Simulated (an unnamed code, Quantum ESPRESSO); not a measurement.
# Zr(0001), 6 layers: vacuum level and surface dipole, part 3 of 6

Aim: the work function of each face of Zr(0001), 6 layers, and how it moves with functional, pseudopotentials and boundary condition.

Quantum ESPRESSO 7.5; plane-wave DFT, PBE, GBRV ultrasoft pseudopotentials; geometry and cross-check by the unnamed code with PAW datasets.

So far. Step 4 (Potential by pp.x): The vacuum is flat to 1.5 meV/Å, so its level is well defined. Inside the slab the curve depends on the local part of the pseudopotentials; only the vacuum level has a meaning of its own. Step 5 (Macroscopic average): Where the running mean is not flat inside, average.x's window, rounded to the grid, doesn't match the spacings there.

## 6. Density by pp.x

The density shows how far the electrons spill into the vacuum.

rho.in reads:

```
&inputpp
  prefix = 'scf'
  outdir = './out'
  filplot = 'rho.dat'
  plot_num = 0
/
```

Run with:

```bash
$ OMP_NUM_THREADS=1 mpirun -n 4 pp.x -in rho.in > rho.out
```

What it wrote:

```text
[banner, memory and clock lines left out]
Program POST-PROC v.7.5 starts

          URL

     ./out/scf.save/

     IMPORTANT: XC functional enforced from input :
     Exchange-correlation= PBE
                           (   1   4   3   4   0   0   0)
     Any further DFT definition will be discarded
     Please, verify this is what you really want

     Check: negative core charge=   -0.000001

     negative rho (up, down):  3.747E-01 0.000E+00

     Calling punch_plot, plot_num =   0
     Writing data to file  rho.dat
     Message from routine chdens:
     namelist plot not found or invalid, exiting
```

Read from the output:

```
electrons by integration : 72.00 e
```

The valence density, planar mean oscillates, so the rows of the table below give means over windows of 1 Å about each position, cut where the curve ends. Its maxima inside the range that stand out by 2 % of the span (Å: e/Å³): 7.9: 0.898, 8.3: 0.904, 10.3: 0.900, 10.7: 0.895, 12.9: 0.899, 13.4: 0.898, 15.5: 0.898, 15.9: 0.899, 18.1: 0.895, 18.6: 0.900, 20.6: 0.904, 21.0: 0.898. Its minima: 8.1: 0.872, 9.2: 0.200, 10.5: 0.867, 11.8: 0.163, 13.2: 0.874, 14.4: 0.171, 15.7: 0.874, 17.1: 0.163, 18.4: 0.867, 19.6: 0.200, 20.8: 0.872.

Mean over planes. Valence density, planar mean against z; means over each step:

| z (Å) | valence density, planar mean (e/Å³) |
| --- | --- |
| 3 | 3.1e-5 |
| 4 | 2.9e-4 |
| 5 | 0.00253 |
| 6 | 0.0189 |
| 7 | 0.175 |
| 8 | 0.837 |
| 9 | 0.339 |
| 10 | 0.615 |
| 11 | 0.612 |
| 12 | 0.220 |
| 13 | 0.814 |
| 14 | 0.363 |
| 15 | 0.459 |
| 16 | 0.748 |
| 17 | 0.198 |
| 18 | 0.700 |
| 19 | 0.524 |
| 20 | 0.423 |
| 21 | 0.785 |
| 22 | 0.119 |
| 23 | 0.0146 |
| 24 | 0.00189 |
| 25 | 2.1e-4 |
| 26 | 2.3e-5 |

Valence density in the ca plane at fractional y = 0.000, with atoms of Zr within 0.2 Å of it. It is the smooth field of the valence electrons, not physical close to the nuclei.

Ten even steps from '0' (-0.7 e/Å³) to '9' (3.7 e/Å³), each cell a mean:
```
49796211111112278783211112223787831111111111
24653211122111236642111222122366421111111111
22222111222211122221112222211222211111111111
11111111222211111111112232211111111111111111
12221111222211112211112222211122111111111111
23332111222211223322111222212233221111111111
37985211112111259963211122222599621111111111
59068321111112394194211112223931941111111111
```
Columns run along c (16.0 Å, from fractional 0.34 to 0.89 of the cell), rows up along a (3.2 Å). Atoms in or near the plane, at fractional coordinates: Zr at (0.36, 0.00), Zr at (0.54, 0.00), Zr at (0.72, 0.00).

The density integrates to 72.000 electrons, as the 72 of the input ask.

## 7. Projections on atomic orbitals

Projections on atomic orbitals tell which layers and orbitals hold the states near the zero of energy.

pdos.in reads:

```
&projwfc
  prefix = 'scf'
  outdir = './out'
  filpdos = 'pdos'
  Emin = -2.26
  Emax = 9.74
  DeltaE = 0.1
  ngauss = 0
  degauss = 0.01
/
```

Run with:

```bash
$ OMP_NUM_THREADS=1 mpirun -n 4 projwfc.x -in pdos.in > pdos.out
```

What it wrote:

```text
[banner, memory and clock lines left out]
Program PROJWFC v.7.5 starts

          URL

     ./out/scf.save/

     IMPORTANT: XC functional enforced from input :
     Exchange-correlation= PBE
                           (   1   4   3   4   0   0   0)
     Any further DFT definition will be discarded
     Please, verify this is what you really want

     Check: negative core charge=   -0.000001

     negative rho (up, down):  3.747E-01 0.000E+00

     Gaussian broadening (read from input): ngauss,degauss=   0    0.010000

     Calling projwave ....
     one sub-group per band group will be used

     linear algebra parallelized on   4 procs

  Problem Sizes
  natomwfc =           78
  nx       =           39
  nbnd     =           43
  nkstot   =           19
  npwx     =         2000
  nkb      =          108

     Atomic states used for projection
     (read from pseudopotential files):

     state #   1: atom   1 (Zr ), wfc  1 (l=0 m= 1)
     state #   2: atom   1 (Zr ), wfc  2 (l=1 m= 1)
     state #   3: atom   1 (Zr ), wfc  2 (l=1 m= 2)
     state #   4: atom   1 (Zr ), wfc  2 (l=1 m= 3)
     state #   5: atom   1 (Zr ), wfc  3 (l=2 m= 1)
     state #   6: atom   1 (Zr ), wfc  3 (l=2 m= 2)
     state #   7: atom   1 (Zr ), wfc  3 (l=2 m= 3)
     state #   8: atom   1 (Zr ), wfc  3 (l=2 m= 4)
     state #   9: atom   1 (Zr ), wfc  3 (l=2 m= 5)
     state #  10: atom   1 (Zr ), wfc  4 (l=0 m= 1)
     state #  11: atom   1 (Zr ), wfc  5 (l=1 m= 1)
     state #  12: atom   1 (Zr ), wfc  5 (l=1 m= 2)
     state #  13: atom   1 (Zr ), wfc  5 (l=1 m= 3)
     state #  14: atom   2 (Zr ), wfc  1 (l=0 m= 1)
     state #  15: atom   2 (Zr ), wfc  2 (l=1 m= 1)
     state #  16: atom   2 (Zr ), wfc  2 (l=1 m= 2)
     state #  17: atom   2 (Zr ), wfc  2 (l=1 m= 3)
     state #  18: atom   2 (Zr ), wfc  3 (l=2 m= 1)
     state #  19: atom   2 (Zr ), wfc  3 (l=2 m= 2)
     state #  20: atom   2 (Zr ), wfc  3 (l=2 m= 3)
     state #  21: atom   2 (Zr ), wfc  3 (l=2 m= 4)
     state #  22: atom   2 (Zr ), wfc  3 (l=2 m= 5)
     state #  23: atom   2 (Zr ), wfc  4 (l=0 m= 1)
     state #  24: atom   2 (Zr ), wfc  5 (l=1 m= 1)
     state #  25: atom   2 (Zr ), wfc  5 (l=1 m= 2)
     state #  26: atom   2 (Zr ), wfc  5 (l=1 m= 3)
     state #  27: atom   3 (Zr ), wfc  1 (l=0 m= 1)
     state #  28: atom   3 (Zr ), wfc  2 (l=1 m= 1)
     state #  29: atom   3 (Zr ), wfc  2 (l=1 m= 2)
     state #  30: atom   3 (Zr ), wfc  2 (l=1 m= 3)
     state #  31: atom   3 (Zr ), wfc  3 (l=2 m= 1)
     state #  32: atom   3 (Zr ), wfc  3 (l=2 m= 2)
     state #  33: atom   3 (Zr ), wfc  3 (l=2 m= 3)
     state #  34: atom   3 (Zr ), wfc  3 (l=2 m= 4)
     state #  35: atom   3 (Zr ), wfc  3 (l=2 m= 5)
     state #  36: atom   3 (Zr ), wfc  4 (l=0 m= 1)
     state #  37: atom   3 (Zr ), wfc  5 (l=1 m= 1)
     state #  38: atom   3 (Zr ), wfc  5 (l=1 m= 2)
     state #  39: atom   3 (Zr ), wfc  5 (l=1 m= 3)
     state #  40: atom   4 (Zr ), wfc  1 (l=0 m= 1)
     state #  41: atom   4 (Zr ), wfc  2 (l=1 m= 1)
     state #  42: atom   4 (Zr ), wfc  2 (l=1 m= 2)
     state #  43: atom   4 (Zr ), wfc  2 (l=1 m= 3)
     state #  44: atom   4 (Zr ), wfc  3 (l=2 m= 1)
     state #  45: atom   4 (Zr ), wfc  3 (l=2 m= 2)
     state #  46: atom   4 (Zr ), wfc  3 (l=2 m= 3)
     state #  47: atom   4 (Zr ), wfc  3 (l=2 m= 4)
     state #  48: atom   4 (Zr ), wfc  3 (l=2 m= 5)
     state #  49: atom   4 (Zr ), wfc  4 (l=0 m= 1)
     state #  50: atom   4 (Zr ), wfc  5 (l=1 m= 1)
     state #  51: atom   4 (Zr ), wfc  5 (l=1 m= 2)
     state #  52: atom   4 (Zr ), wfc  5 (l=1 m= 3)
     state #  53: atom   5 (Zr ), wfc  1 (l=0 m= 1)
     state #  54: atom   5 (Zr ), wfc  2 (l=1 m= 1)
     state #  55: atom   5 (Zr ), wfc  2 (l=1 m= 2)
     state #  56: atom   5 (Zr ), wfc  2 (l=1 m= 3)
     state #  57: atom   5 (Zr ), wfc  3 (l=2 m= 1)
     state #  58: atom   5 (Zr ), wfc  3 (l=2 m= 2)
     state #  59: atom   5 (Zr ), wfc  3 (l=2 m= 3)
     state #  60: atom   5 (Zr ), wfc  3 (l=2 m= 4)
     state #  61: atom   5 (Zr ), wfc  3 (l=2 m= 5)
     state #  62: atom   5 (Zr ), wfc  4 (l=0 m= 1)
     state #  63: atom   5 (Zr ), wfc  5 (l=1 m= 1)
     state #  64: atom   5 (Zr ), wfc  5 (l=1 m= 2)
     state #  65: atom   5 (Zr ), wfc  5 (l=1 m= 3)
     state #  66: atom   6 (Zr ), wfc  1 (l=0 m= 1)
     state #  67: atom   6 (Zr ), wfc  2 (l=1 m= 1)
     state #  68: atom   6 (Zr ), wfc  2 (l=1 m= 2)
     state #  69: atom   6 (Zr ), wfc  2 (l=1 m= 3)
     state #  70: atom   6 (Zr ), wfc  3 (l=2 m= 1)
     state #  71: atom   6 (Zr ), wfc  3 (l=2 m= 2)
     state #  72: atom   6 (Zr ), wfc  3 (l=2 m= 3)
     state #  73: atom   6 (Zr ), wfc  3 (l=2 m= 4)
     state #  74: atom   6 (Zr ), wfc  3 (l=2 m= 5)
     state #  75: atom   6 (Zr ), wfc  4 (l=0 m= 1)
     state #  76: atom   6 (Zr ), wfc  5 (l=1 m= 1)
     state #  77: atom   6 (Zr ), wfc  5 (l=1 m= 2)
     state #  78: atom   6 (Zr ), wfc  5 (l=1 m= 3)

[... projections of each state ...]
Lowdin Charges:

     Atom #   1: total charge =  11.9740, s =  2.3501,
     Atom #   1: total charge =  11.9740, p =  6.7268, pz=  2.2047, px=  2.2611, py=  2.2611,
     Atom #   1: total charge =  11.9740, d =  2.8971, dz2=  0.5346, dxz=  0.5465, dyz=  0.5465, dx2-y2=  0.6348, dxy=  0.6348,
     Atom #   2: total charge =  12.0013, s =  2.2567,
     Atom #   2: total charge =  12.0013, p =  6.8186, pz=  2.2643, px=  2.2771, py=  2.2771,
     Atom #   2: total charge =  12.0013, d =  2.9260, dz2=  0.6247, dxz=  0.5561, dyz=  0.5561, dx2-y2=  0.5945, dxy=  0.5945,
     Atom #   3: total charge =  11.9960, s =  2.2633,
     Atom #   3: total charge =  11.9960, p =  6.8077, pz=  2.2594, px=  2.2742, py=  2.2742,
     Atom #   3: total charge =  11.9960, d =  2.9250, dz2=  0.6492, dxz=  0.5134, dyz=  0.5134, dx2-y2=  0.6245, dxy=  0.6245,
     Atom #   4: total charge =  11.9960, s =  2.2633,
     Atom #   4: total charge =  11.9960, p =  6.8077, pz=  2.2594, px=  2.2742, py=  2.2742,
     Atom #   4: total charge =  11.9960, d =  2.9250, dz2=  0.6492, dxz=  0.5134, dyz=  0.5134, dx2-y2=  0.6245, dxy=  0.6245,
     Atom #   5: total charge =  12.0013, s =  2.2567,
     Atom #   5: total charge =  12.0013, p =  6.8186, pz=  2.2643, px=  2.2771, py=  2.2771,
     Atom #   5: total charge =  12.0013, d =  2.9260, dz2=  0.6247, dxz=  0.5561, dyz=  0.5561, dx2-y2=  0.5945, dxy=  0.5945,
     Atom #   6: total charge =  11.9740, s =  2.3501,
     Atom #   6: total charge =  11.9740, p =  6.7268, pz=  2.2047, px=  2.2611, py=  2.2611,
     Atom #   6: total charge =  11.9740, d =  2.8971, dz2=  0.5346, dxz=  0.5465, dyz=  0.5465, dx2-y2=  0.6348, dxy=  0.6348,
     Spilling Parameter:   0.0008
```

This step gave:

```
spilling of the projection : 8.00e-4
```

Projected DOS an atom over height of the atomic layer and energy from the Fermi level. Columns are the atomic layers from the bottom up.

Ten even steps from '0' (0.00 states/eV) to '9' (2.15 states/eV), each cell a mean:
```
967769
947749
734437
666666
777777
454454
455554
565565
354453
122221
011110
000000
000000
000000
000000
000000
000000
000000
000000
000000
000000
000000
```
Columns: height of the atomic layer (Å) from 8.07 to 20.8; rows upwards: energy from the Fermi level (eV) from -8 to 0.7.

The atomic orbitals miss 0.1 % of the occupied states; for empty states the projections can miss much more.

## 8. SCF with pw.x: open boundaries by the effective screening medium

The effective screening medium with bc1 puts vacuum on both sides and removes the images along the normal. The slab must sit about z = 0, symmetry is kept, and the .esm1 file holds the planar potential.

esm.in reads:

```
&control
  prefix = 'esm'
  outdir = './out'
  pseudo_dir = './pseudo'
  calculation = 'scf'
  tprnfor = .true.
/
&system
  ibrav = 0
  nat = 6
  ntyp = 1
  ecutwfc = 40
  ecutrho = 200
  occupations = 'smearing'
  smearing = 'mv'
  degauss = 0.02
  assume_isolated = 'esm'
  esm_bc = 'bc1'
/
&electrons
  conv_thr = 1e-07
  mixing_beta = 0.4
  electron_maxstep = 120
  mixing_mode = 'local-TF'
/
ATOMIC_SPECIES
  Zr  91.2240  zr_pbe_v1.uspp.F.UPF
CELL_PARAMETERS angstrom
  3.22999999998630 0.00000000000000 0.00000000000000
  1.61499999999315 2.79726205421187 0.00000000000000
  0.00000000000000 0.00000000000000 28.86347500000000
ATOMIC_POSITIONS crystal
  Zr  0.666666666667 0.666666666667 -0.220371133863
  Zr  0.000000000000 -0.000000000000 -0.135958507458
  Zr  0.666666666667 0.666666666667 -0.044566610474
  Zr  0.000000000000 0.000000000000 0.044566627926
  Zr  0.666666666667 0.666666666667 0.135958508815
  Zr  0.000000000000 -0.000000000000 0.220371133863
K_POINTS automatic
  12 12 1 0 0 0
```

Run with:

```bash
$ OMP_NUM_THREADS=1 mpirun -n 4 pw.x -nk 4 -in esm.in > esm.out
```

What it wrote:

```text
[banner, memory and clock lines left out]
Program PWSCF v.7.5 starts
[citation notice left out]

[...]
Message from routine setup:
[...]
bravais-lattice index     =            0
     lattice parameter (alat)  =       6.1038  a.u.
     unit-cell volume          =    1759.8712 (a.u.)^3
     number of atoms/cell      =            6
     number of atomic types    =            1
     number of electrons       =        72.00
     number of Kohn-Sham states=           43
     kinetic-energy cutoff     =      40.0000  Ry
     charge density cutoff     =     200.0000  Ry
     scf convergence threshold =      1.0E-07
     mixing beta               =       0.4000
     number of iterations used =            8  local-TF  mixing
     Exchange-correlation= SLA  PW   PBE  PBE
                           (   1   4   3   4   0   0   0)

     Effective Screening Medium Method
     Boundary Conditions: Vacuum-Slab-Vacuum
     total charge in unit cell        =   0.0000
     grid points for fit at edges     =        4

[...]
PseudoPot. # 1 for Zr read from file:
     ./pseudo/zr_pbe_v1.uspp.F.UPF
     Pseudo is Ultrasoft + core correction, Zval = 12.0
     Generated by new atomic code, or converted to UPF format
     Using radial grid of  887 points,  6 beta functions with:
                l(1) =   0
                l(2) =   0
                l(3) =   1
                l(4) =   1
                l(5) =   2
                l(6) =   2
     Q(r) pseudized with  6 coefficients,  rinner =    1.200   1.200   1.200
                                                       1.200   1.200

     atomic species   valence    mass     pseudopotential
     Zr               12.00    91.22400     Zr( 1.00)

     12 Sym. Ops., with inversion, found ( 6 have fractional translation)

[...]
number of k points=    19  Marzari-Vanderbilt smearing, width (Ry)=  0.0200
[...]
Dense  grid:    84179 G-vectors     FFT dimensions: (  27,  27, 250)

     Smooth grid:    60327 G-vectors     FFT dimensions: (  27,  27, 225)

     Check: negative core charge=   -0.000001

     Initial potential from superposition of free atoms

     starting charge      71.9871, renormalised to      72.0000

     negative rho (up, down):  3.684E-01 0.000E+00
     Starting wfcs are   78 randomized atomic wfcs

     Self-consistent Calculation

     iteration #  1     ecut=    40.00 Ry     beta= 0.40
     Davidson diagonalization with overlap
     ethr =  1.00E-02,  avg # of iterations =  1.1

     negative rho (up, down):  3.678E-01 0.000E+00

     total energy              =    -594.72090110 Ry
     estimated scf accuracy    <       4.97062133 Ry

     iteration #  2     ecut=    40.00 Ry     beta= 0.40
[...]
negative rho (up, down):  3.683E-01 0.000E+00

[...]
total energy              =    -594.67160671 Ry
     estimated scf accuracy    <       1.60318802 Ry

     iteration #  3     ecut=    40.00 Ry     beta= 0.40
[...]
negative rho (up, down):  3.700E-01 0.000E+00

[...]
total energy              =    -594.65644377 Ry
     estimated scf accuracy    <       0.24128492 Ry

     iteration #  4     ecut=    40.00 Ry     beta= 0.40
[...]
c_bands:  4 eigenvalues not converged
     c_bands:  3 eigenvalues not converged
     c_bands:  3 eigenvalues not converged
[...]
negative rho (up, down):  3.700E-01 0.000E+00

[...]
total energy              =    -594.77321523 Ry
     estimated scf accuracy    <       0.08132673 Ry

     iteration #  5     ecut=    40.00 Ry     beta= 0.40
[...]
c_bands:  1 eigenvalues not converged
[...]
negative rho (up, down):  3.713E-01 0.000E+00

[...]
total energy              =    -594.77122586 Ry
     estimated scf accuracy    <       0.12005021 Ry

     iteration #  6     ecut=    40.00 Ry     beta= 0.40
[...]
negative rho (up, down):  3.736E-01 0.000E+00

[...]
total energy              =    -594.79170327 Ry
     estimated scf accuracy    <       1.27903939 Ry

[...]
iteration # 44     ecut=    40.00 Ry     beta= 0.40
[...]
negative rho (up, down):  3.747E-01 0.000E+00

[...]
total energy              =    -594.78504224 Ry
     estimated scf accuracy    <       0.00000020 Ry

     iteration # 45     ecut=    40.00 Ry     beta= 0.40
[...]
negative rho (up, down):  3.747E-01 0.000E+00

[...]
total energy              =    -594.78504334 Ry
     estimated scf accuracy    <       0.00000016 Ry

     iteration # 46     ecut=    40.00 Ry     beta= 0.40
[...]
negative rho (up, down):  3.747E-01 0.000E+00

[...]
total energy              =    -594.78503066 Ry
     estimated scf accuracy    <       0.00000021 Ry

     iteration # 47     ecut=    40.00 Ry     beta= 0.40
[...]
negative rho (up, down):  3.747E-01 0.000E+00

[...]
End of self-consistent calculation

          k = 0.0000 0.0000 0.0000 (  7477 PWs)   bands (ev):

   -53.1619 -53.1618 -52.9678 -52.8970 -52.8183 -52.8112 -31.5332 -31.4926
   -31.2910 -30.9477 -30.8017 -30.8017 -30.8017 -30.8017 -30.6818 -30.6229
   -30.6229 -30.5596 -30.5596 -30.5595 -30.4969 -30.4969 -30.4891 -30.4891
    -9.6059  -9.1187  -8.4447  -7.7535  -7.3454  -7.1866  -4.4188  -4.2852
    -3.7747  -3.7701  -3.4422  -3.4417  -3.4415  -3.4400  -3.3990  -3.3419
    -3.3405  -3.2884  -3.2863

          k = 0.0000 0.0962 0.0000 (  7495 PWs)   bands (ev):

   -53.1557 -53.1557 -52.9608 -52.8918 -52.8135 -52.8069 -31.5162 -31.4800
   -31.2850 -30.9651 -30.8600 -30.8429 -30.8137 -30.8137 -30.6906 -30.6635
   -30.6366 -30.5893 -30.5699 -30.5680 -30.5311 -30.5306 -30.5059 -30.4969
    -9.4146  -8.9327  -8.2636  -7.5706  -7.1573  -7.0043  -4.5303  -4.3978
    -3.9682  -3.9425  -3.7997  -3.6200  -3.5805  -3.3312  -3.3087  -3.2835
    -3.2759  -3.1933  -3.1545

[...]
the Fermi energy is    -4.1740 ev

!    total energy              =    -594.78504310 Ry
     estimated scf accuracy    <       0.00000001 Ry
     smearing contrib. (-TS)   =      -0.00187879 Ry
     internal energy E=F+TS    =    -594.78316431 Ry

     The total energy is F=E-TS. E is the sum of the following terms:
     one-electron contribution =   19280.97574238 Ry
     hartree contribution      =   -9661.18873858 Ry
     xc contribution           =    -106.47801577 Ry
     ewald contribution        =  -10108.09215234 Ry

     convergence has been achieved in  47 iterations

     negative rho (up, down):  3.747E-01 0.000E+00

     Forces acting on atoms (cartesian axes, Ry/au):

     atom    1 type  1   force =     0.00000000    0.00000000    0.00104994
     atom    2 type  1   force =     0.00000000    0.00000000   -0.00091164
     atom    3 type  1   force =     0.00000000    0.00000000   -0.00134512
     atom    4 type  1   force =     0.00000000    0.00000000    0.00134512
     atom    5 type  1   force =    -0.00000000   -0.00000000    0.00091164
     atom    6 type  1   force =     0.00000000    0.00000000   -0.00104994

     Total force =     0.002736     Total SCF correction =     0.000699
     SCF correction compared to forces is large: reduce conv_thr to get better values

[...]
```

Numbers from this step:

| Property | Result |
| --- | --- |
| Fermi energy | -4.174 eV |
| vacuum line at the lower end of the cell, over the Fermi level | 4.174 eV |
| vacuum line at the upper end of the cell, over the Fermi level | 4.174 eV |

The potential energy, planar mean oscillates, so the rows of the table below give means over windows of 2.6 Å about each position, cut where the curve ends. Its maxima inside the range that stand out by 2 % of the span (Å: eV): -5.2: -1.01, -2.7: -0.0175, 0.0: -0.403, 2.7: -0.0176, 5.2: -1.01. Its minima: -6.3: -26.8, -3.9: -26.6, -1.3: -26.6, 1.3: -26.6, 3.9: -26.6, 6.3: -26.8.

Electrostatic potential energy of an electron; zero at the Fermi level. The potential energy, planar mean by z; means over each step:

z (Å), potential energy, planar mean (eV) and a bar from the least value:
```
   -13.13        4.2 ##############################
   -10.53        4.2 ##############################
    -7.93       -1.1 #####################
    -5.33      -12.5 
    -2.73      -10.5 ####
    -0.13      -11.2 ##
     2.47      -10.5 ####
     5.07      -12.6 
     7.67       -4.0 ###############
    10.27        4.1 ##############################
    12.87        4.2 ##############################
```

The vacuum levels are read from the outermost 0.7 Å of the cell on either side.

The run needed 47 iterations to bring the estimated error under 1e-07 Ry; the largest force on any atom, held or free, is 0.03 eV/Å.

The upper level is 4.174 eV against 4.174 eV from the periodic run.

(Part 3 of 6 ends here.)

[Logs are printed without paths, hosts, clocks, repeated set-up lines and the standing remarks that a program may print on its own settings, such as how far it seeks lower states.]

[Hosts, paths, dates, database ids (printed as entryN), source tags and the programs' standing remarks are cut or masked in the printed files.]

[Maps of the electrostatic potential energy from the unnamed code leave out the sawtooth potential of an applied field or a dipole correction, so their vacuum need not be flat; planar profiles and work functions include it.]
